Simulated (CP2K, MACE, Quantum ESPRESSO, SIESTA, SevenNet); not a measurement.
# Binding in twisted graphene monolayer on bilayer, 21.79° (42 atoms), from plane waves to learned potentials

How much energy holds the two parts of twisted graphene monolayer on bilayer, 21.79° (42 atoms) together at one geometry, and how far do cheaper bases, tight binding and learned potentials lie from plane waves?

Results are calculated, not measured.

**1. The structure**

The cell holds 42 atoms (42 C), with edges of 6.51, 6.51 and 20.69 Å. Recipe: graphene (a = 2.46 Å) under graphene (a = 2.46 Å), monolayer on bilayer, commensurate cell of 7 unit cells a layer, twist 21.79 deg; facing planes 3.32, 3.37 Å apart as built; 14 Å of vacuum; minimised with a classical potential. Regions: layer 1, 14 atoms; layer 2, 14 atoms; layer 3, 14 atoms.

**2. The reference input**

Quantum ESPRESSO 7.5: Kohn-Sham DFT, PBE+D3(BJ), SSSP efficiency 1.3.0 pseudopotentials, plane waves. Its input, pw.in, for the unchanged cell:

```
&control
  calculation = 'scf'
  pseudo_dir = './pseudo'
  outdir = './tmp'
  disk_io = 'none'
  tprnfor = .true.
/
&system
  ibrav = 0
  nat = 42
  ntyp = 1
  ecutwfc = 45
  ecutrho = 360
  nosym = .true.
  occupations = 'smearing'
  smearing = 'fd'
  degauss = 0.003675
  vdw_corr = 'dft-d3'
  dftd3_version = 4
  dftd3_threebody = .false.
/
&electrons
  conv_thr = 2.1e-07
  electron_maxstep = 100
  mixing_beta = 0.2
  mixing_mode = 'local-TF'
  diagonalization = 'david'
/
ATOMIC_SPECIES
C 12.011 C.upf
CELL_PARAMETERS angstrom
6.50850 0.00000 0.00000
-3.25425 5.63653 0.00000
0.00000 0.00000 20.69000
ATOMIC_POSITIONS crystal
C 0.19048 0.23810 0.33640
C 0.23810 0.04762 0.33636
C 0.33333 0.66667 0.33640
C 0.38095 0.47619 0.33636
[... 36 atom lines left out ...]
C 0.09524 0.47619 0.66295
C 0.04762 0.23809 0.66295
K_POINTS automatic
2 2 1 0 0 0
```

```console
$ OMP_NUM_THREADS=1 mpirun -np 4 pw.x -in pw.in -nk 2 > output.txt
```

Elapsed: 5.3 min, on 4 MPI ranks of Arm Neoverse V1, shared host; peak memory 2.5 GiB; 21 min of CPU time.

It converged with an r.m.s. force component of 0.012 eV/Å.

**3. Levels of theory**

Every level solves the same cells as single points, and levels with atom-centred bases add cells with ghost atoms. CPU time is summed over a level's finished runs, on a host shared with the other runs, so it is rough; the force column is the median over cells of the r.m.s. difference of force components from the reference.

```
                       level                   basis or training data  k-points  runs finished  CPU time  peak memory (GiB)  force difference (meV/Å)
              QE, PBE+D3(BJ)  plane waves, SSSP efficiency, 45/360 Ry     2×2×1         3 of 3    36 min                2.5                 reference
CP2K double zeta, PBE+D3(BJ)     DZVP-UZH, GTH-PBE potentials, 450 Ry     2×2×1         5 of 5         -                  -                       1.1
                     QE, PBE  plane waves, SSSP efficiency, 45/360 Ry     2×2×1         3 of 3    37 min                2.4                        24
          MACE MP-0b3 medium       trained on PBE(+U) plane-wave data         -         3 of 3         -                  -                        20
                  SevenNet 0       trained on PBE(+U) plane-wave data         -         3 of 3         -                  -                        31
```

The reference's own r.m.s. force component runs from 2.9 to 12 meV/Å over these cells.

**4. Interaction energy**

Whole cell less its two parts, each frozen at its place in the whole and solved in the same cell at the same level, so that each level's energy zero cancels. The face is 36.69 Å²; the nearest atoms of the two parts stand 3.38 Å apart. Counterpoise: each part solved again with the other's basis functions left in place, without its atoms.

```
                       level  interaction (eV)  per area (meV/Å²)  with counterpoise (meV/Å²)  pairwise dispersion term (meV/Å²)  the rest (meV/Å²)  net force on the upper part, outwards (eV/Å)
              QE, PBE+D3(BJ)            -0.725              -19.8                           -                              -25.0                5.2                                          0.16
CP2K double zeta, PBE+D3(BJ)            -0.766              -20.9                       -19.9                              -25.2                4.3                                          0.10
                     QE, PBE             0.191                5.2                           -                                  -                  -                                          0.87
          MACE MP-0b3 medium            -0.962              -26.2                           -                                  -                  -                                          0.63
                  SevenNet 0            -0.037               -1.0                           -                                  -                  -                                          0.91
```

The rest is the uncorrected interaction less the dispersion term. Worked for the reference: -10544.3327 eV for the whole, less -7029.3070 and -3514.3008 eV for the parts, leaves -0.7249 eV; over 36.69 Å² that is -19.8 meV/Å², or -0.32 J/m².

**5. What came out**

With plane waves (PBE+D3(BJ)) the parts bind by 19.8 meV/Å² at this geometry: the dispersion term gives -25.0 and the rest 5.2 meV/Å². The reference's net force on the upper part is 0.16 eV/Å away from the lower one, so its minimum lies at another spacing. CP2K double zeta, PBE+D3(BJ) gives -20.9 meV/Å²; counterpoise takes 1.0 off the binding and leaves -19.9, closer to the reference.

CP2K double zeta, PBE+D3(BJ) shares the reference's dispersion term within 1 meV/Å², so agreement with it tests only the rest. QE, PBE gives 5.2 meV/Å², which is the reference less its dispersion term, as it must be. The learned potentials give -26.2 (MACE MP-0b3 medium) and -1.0 (SevenNet 0) meV/Å². They carry no dispersion term, so the fair yardstick is the reference without it, 5.2 meV/Å². MACE MP-0b3 medium lies over 10 meV/Å² from it.

**Limits.** The parts are frozen, so their deformation isn't counted. Without counterpoise, atom-centred bases tend to overbind, since each part borrows the other's functions; counterpoise can overcorrect a small basis. The parts also feel their periodic images across the vacuum, and no dipole correction is made. No level relaxed the geometry, so these aren't equilibrium binding energies. The cell is under 6 Å thick along two periodic directions, so every atom has periodic images of itself close by, which move with it. The reference isn't exact: its cutoffs and mesh weren't converged further here. The learned potentials mimic data converged in k, so the sampling error of the reference's coarse mesh counts against them here, while programs on the same mesh share it. Where levels are smeared, the DFT runs use Fermi–Dirac occupations at 580 K (0.05 eV), and energies are free energies.

[Logs are printed without paths, hosts, clocks, repeated set-up lines and the standing remarks that a program may print on its own settings, such as how far it seeks lower states.]

[Hosts, paths, dates, database ids (printed as entryN), source tags and the programs' standing remarks are cut or masked in the printed files.]
